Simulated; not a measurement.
# The 1T-NiS2 bilayer (AA) between two gates, part 3 of 3

How do the bands of the 1T-NiS2 bilayer (AA) follow a displacement field between two gates?

Plane-wave DFT, PBE-D3(BJ), built-in PAW.

So far. Step 7 (Gated layer, displacement field -3.62 V/nm): There is no gap.

## (8) Gated layer, displacement field 5.43 V/nm

input.yaml reads:

```yaml
crystal:
  lattice:
    - [3.3407205607, 0.0, 0.0]
    - [-1.6703602803, 2.8931488725, 0.0]
    - [0.0, 0.0, 43.9372632947]
  atoms:
    - { symbol: S, position: [0.6666666667, 0.3333333333, 0.4221928862] }
    - { symbol: Ni, position: [0.0, 0.0, 0.449160948] }
    - { symbol: S, position: [0.3333333333, 0.6666666667, 0.4752201396] }
    - { symbol: S, position: [0.6666666667, 0.3333333333, 0.5247798604] }
    - { symbol: Ni, position: [0.0, 0.0, 0.550839052] }
    - { symbol: S, position: [0.3333333333, 0.6666666667, 0.5778071138] }
  periodic: [true, true, false]
  symmetry: { detect: true }
kpoints:
  mp_grid: { grid: [24, 24, 1] }
  band_path:
    path: [[0, 0, 0], [0.5, 0, 0], [0.33333333, 0.33333333, 0], [0, 0, 0]]
    npoints: 16
hamiltonian:
  xc: pbe
  dispersion: d3bj
scf:
  occupations: { method: fermi_dirac, width: 0.02585 }
  convergence: { dr2_threshold: 1.0e-10 }
output:
  forces: true
  eigenvalues: true
  dos: { projected: true, e_range: [-3, 3], de: 0.01 }
  write_potential: true
  write_density: true
  volumetric_format: npy
  elf: true
external_charges:
  - { charge: 0, barrier: 10, axis: 3, height: 27.887, sigma: 0.25 }
  - { charge: -0.028996, axis: 3, height: 29.387, sigma: 0.33 }
  - { charge: 0, barrier: 10, axis: 3, height: 16.05, sigma: 0.25 }
  - { charge: 0.028996, axis: 3, height: 14.55, sigma: 0.33 }
```

Command:

```bash
> dft run input.yaml --threads 4 --pin off --max-ram 6144MiB --backend cpu --events-out ev --progress --plain --runs-dir out
```

Numbers of over 12 decimals in the logs are rounded to 6 here.

The program printed:

```text
[...]
Crystal: 6 atoms, lattice volume = 424.663 Å³
Basis set: ecut = 420 eV, 8391 PW (Γ), exchange–correlation on 48×48×600 points (8 copies of the dense FFT grid, shifted against one another)
Bands: 36, of which v1, the nominal top of the filled ones, is band 30 counted from 1 (29 counted from 0)
Symmetry: 6 space group operations
k-points: 61 of 576 (time reversal used)
[...]
--- Band table (eV; the first three rows and the last of 61) ---
  k-point 0: bands = [... 26 lower, -6.0067, -5.6609, -5.6609, -4.6966, -4.0411, -4.0411, -3.6492, -3.6492, ... 2 higher]
  k-point 1: bands = [... 26 lower, -6.0273, -5.7413, -5.6745, -4.6579, -4.1310, -4.0624, -3.7379, -3.6574, ... 2 higher]
  k-point 2: bands = [... 26 lower, -6.0895, -5.9442, -5.7198, -4.7210, -4.2421, -4.1181, -3.9773, -3.6785, ... 2 higher]
  k-point 60: bands = [... 26 lower, -7.2171, -7.2127, -6.9625, -6.9264, -5.2248, -5.1946, -4.0170, -4.0007, ... 2 higher]
[key lines of the parts left out:]
SCF converged after 14 iterations
Free energy (F): -15290.792150 eV
Fermi energy:    -5.232798 eV
```

Run time: 55 s. Hardware: 4 threads of Arm Neoverse V2, shared host; peak memory 1.1 GiB.

Running mean over a fixed 2.8 Å (it still follows the layers) of the planar mean; beyond a gate it holds the 10 eV model barrier. Electron's electrostatic potential energy less the Fermi level against z:

```tsv
z (Å)	electron's electrostatic potential energy less the Fermi level (eV)
4	13.6
6	13.6
8	13.6
10	13.6
12	13.6
14	13.6
16	9.41
18	-2.06
20	-8.87
22	-4.02
24	-8.92
26	-1.42
28	11.5
30	16.8
32	16.9
34	16.9
36	16.9
38	16.9
40	16.9
```

There is no gap.

## (9) The series together

This step: plane-wave DFT, PBE-D3(BJ), built-in PAW; response to a displacement field between two gates.

The potential behind each gate is read from every run and counted from the uncharged case.

Numbers from this step:

```yaml
electrostatic_distance_between_the_gates: 6.134 Å
geometric_distance_between_the_gates: 14.84 Å
```

Electron's potential behind the upper gate less behind the lower, less the value without field. Step of the electron's potential energy between the gates against displacement field D/eps0:

```tsv
displacement field D/eps0 (V/nm)	step of the electron's potential energy between the gates (eV)
-3.62	-2.22
-1.81	-1.11
0.00	0
1.81	1.11
3.62	2.22
5.43	3.33
```

By hand: 5.43 V/nm over the 14.84 Å between the sheets would give 8.05 V in vacuum; the run has 3.33 V, as over 6.13 Å.

## (10) The same run with other settings

This step: plane-wave DFT, PBE-D3(BJ), built-in PAW.

An input spoilt on purpose, to show how the run answers: it repeats the earlier run at 1.81 V/nm with crystal.atoms[0].symbol from S to Sx, and scf.max_iter set to 100.

Edit input.yaml of step 8 so:

```diff
@@ -6,3 +6,3 @@
   atoms:
-    - { symbol: S, position: [0.6666666667, 0.3333333333, 0.4221928862] }
+    - { symbol: Sx, position: [0.6666666667, 0.3333333333, 0.4221928862] }
     - { symbol: Ni, position: [0.0, 0.0, 0.449160948] }
@@ -25,2 +25,3 @@
   convergence: { dr2_threshold: 1.0e-10 }
+  max_iter: 100
 output:
@@ -28,3 +29,2 @@
   eigenvalues: true
-  dos: { projected: true, e_range: [-3, 3], de: 0.01 }
   write_potential: true
@@ -32,7 +32,6 @@
   volumetric_format: npy
-  elf: true
 external_charges:
   - { charge: 0, barrier: 10, axis: 3, height: 27.887, sigma: 0.25 }
-  - { charge: -0.028996, axis: 3, height: 29.387, sigma: 0.33 }
+  - { charge: -0.009665, axis: 3, height: 29.387, sigma: 0.33 }
   - { charge: 0, barrier: 10, axis: 3, height: 16.05, sigma: 0.25 }
-  - { charge: 0.028996, axis: 3, height: 14.55, sigma: 0.33 }
+  - { charge: 0.009665, axis: 3, height: 14.55, sigma: 0.33 }
```

The program printed:

```text
Error: YAML parse error: error: line 7 column 17: `Sx` is not an element symbol (H … Og, case-exact)
 --> <input>:7:17
  |
5 |     - [0.0, 0.0, 43.9372632947]
6 |   atoms:
7 |     - { symbol: Sx, position: [0.6666666667, 0.3333333333, 0.4221928862] }
  |                 ^ `Sx` is not an element symbol (H … Og, case-exact)
8 |     - { symbol: Ni, position: [0.0, 0.0, 0.449160948] }
9 |     - { symbol: S, position: [0.3333333333, 0.6666666667, 0.4752201396] }
  |
```

Run time: 0.03 s. Hardware: 4 threads; peak memory 0.019 GiB.

The program refused the input before any cycle.

The program's message: “Error: YAML parse error: error: line 7 column 17: `Sx` is not an element symbol (H … Og, case-exact)”

The fault put into the input: an unknown element.

## (11) Varying the input

Another changed input: it repeats the earlier run at 1.81 V/nm with scf.convergence.dr2_threshold from 1e-10 to 0.0001.

Edit input.yaml of step 10 so:

```diff
@@ -6,3 +6,3 @@
   atoms:
-    - { symbol: Sx, position: [0.6666666667, 0.3333333333, 0.4221928862] }
+    - { symbol: S, position: [0.6666666667, 0.3333333333, 0.4221928862] }
     - { symbol: Ni, position: [0.0, 0.0, 0.449160948] }
@@ -24,4 +24,3 @@
   occupations: { method: fermi_dirac, width: 0.02585 }
-  convergence: { dr2_threshold: 1.0e-10 }
-  max_iter: 100
+  convergence: { dr2_threshold: 0.0001 }
 output:
```

The program printed:

```text
Warning: scf.convergence.dr2_threshold = 1e-4 eV is looser than this run's default, which is 1e-7 eV or tighter. The error in the forces grows as the threshold's square root, so leave the key out unless less accurate forces are enough
[...]
Crystal: 6 atoms, lattice volume = 424.663 Å³
Basis set: ecut = 420 eV, 8391 PW (Γ), exchange–correlation on 48×48×600 points (8 copies of the dense FFT grid, shifted against one another)
Bands: 36, of which v1, the nominal top of the filled ones, is band 30 counted from 1 (29 counted from 0)
Symmetry: 6 space group operations
k-points: 61 of 576 (time reversal used)
[...]
SCF iter   1: F=—  HF=-15291.816753 eV  |F-HF|=—  |Δ(HF+E_count)|=         —  Δρ=4.11e-2  dr2=7.70e0  ethr=3.10e-3  ⟨swp⟩=19.8  Hψ=19353  notcnv=0
[...]
SCF iter   7: F=-15290.832419 eV  HF=-15290.832410 eV  |F-HF|=9.60e-6  |Δ(HF+E_count)|=   7.27e-5  Δρ=1.07e-4  dr2=5.14e-5  ethr=1.67e-7  ⟨swp⟩=27.6  Hψ=37237  notcnv=0
SCF 1 converged in 7 iterations: F = -15290.832419 eV  dr2 = 5.14e-5
  Residual-converged pass: ⟨swp⟩=1.0  Hψ=2443  notcnv=0  max |occ|·‖R‖ = 7.1e-9 eV (tolerance 1.0e-8 eV)  dr2=5.14e-5  dr2_onsite=4.94e-6  max |Δocc| = 1.6e-10
[...]
SCF converged after 7 iterations
Free energy (F): -15290.832419 eV
[...]
Internal energy: -15290.826546 eV  (E = F + TS)
E sigma→0 (E₀):  -15290.829483 eV
Entropy (-TS):   -0.005873 eV (-0.979 meV/atom)
Fermi energy:    -5.224886 eV
[...]
--- Forces (eV/Å), atoms and charges each counted from 1 ---
  atom   1  S      0.00000000     0.00000000     0.08642053
  atom   2  Ni     0.00000000    -0.00000000     0.01137743
  atom   3  S      0.00000000     0.00000000     0.00963800
  atom   4  S     -0.00000000    -0.00000000     0.00359865
  atom   5  Ni    -0.00000000     0.00000000    -0.01170444
  atom   6  S      0.00000000    -0.00000000    -0.09050837
  external charge   1     0.00000000     0.00000000     0.09610636
  external charge   2     0.00000000     0.00000000    -0.00087534
  external charge   3     0.00000000     0.00000000    -0.10492199
  external charge   4     0.00000000     0.00000000     0.00087327
  max |Σ_I F_I| component, the external charges' with the atoms': 4.11e-6 eV/Å
--- Band table (eV; the first three rows and the last of 61) ---
  k-point 0: bands = [... 26 lower, -5.9988, -5.6555, -5.6555, -4.6898, -4.0329, -4.0329, -3.6431, -3.6431, ... 2 higher]
  k-point 1: bands = [... 26 lower, -6.0195, -5.7360, -5.6691, -4.6511, -4.1228, -4.0543, -3.7319, -3.6513, ... 2 higher]
  k-point 2: bands = [... 26 lower, -6.0816, -5.9400, -5.7141, -4.7141, -4.2337, -4.1101, -3.9715, -3.6724, ... 2 higher]
  k-point 60: bands = [... 26 lower, -7.2062, -7.2047, -6.9437, -6.9316, -5.2069, -5.1968, -4.0049, -3.9995, ... 2 higher]
```

Run time: 50 s. Hardware: 4 threads; peak memory 1.1 GiB.

```tsv
quantity	this run	earlier run	difference
potential beyond the upper barrier and gate, less the barrier, from the Fermi level (eV)	5.780	5.780	2.0e-4
```

Nothing in the table moves by 0.01 in its unit. The run took 7 SCF cycles against 14.

The change did no harm here.

## (12) What came out

```yaml
gap_with_uncharged_gates: none
electrostatic_distance_between_the_gates: 6.13 Å
geometric_distance_between_the_gates: 14.8 Å
gap_at_5p43_v_nm: none
```

**Reading.** The stack has no gap, with or without a field of 5.4 V/nm. The layers screen the field: the voltage is that of a vacuum gap 8.7 Å narrower than the real distance. The gates are charged sheets behind model barriers, not atoms. Gaps are the smaller of those on the path and on the mesh; band edges between these points would make them smaller still. The main runs have no spin polarisation; a magnetic state could lie lower and would change these results. After relaxation neighbouring layers come as close as 2.2 Å along the normal, so they are bonded in part and no longer a van der Waals stack.

[Logs are printed without paths, hosts, clocks, repeated set-up lines and the standing remarks that a program may print on its own settings, such as how far it seeks lower states.]

[Hosts, paths, dates, database ids (printed as entryN), source tags and the programs' standing remarks are cut or masked in the printed files.]

[Maps of the electrostatic potential energy from the program leave out the sawtooth potential of an applied field or a dipole correction, so their vacuum need not be flat; planar profiles and work functions include it.]
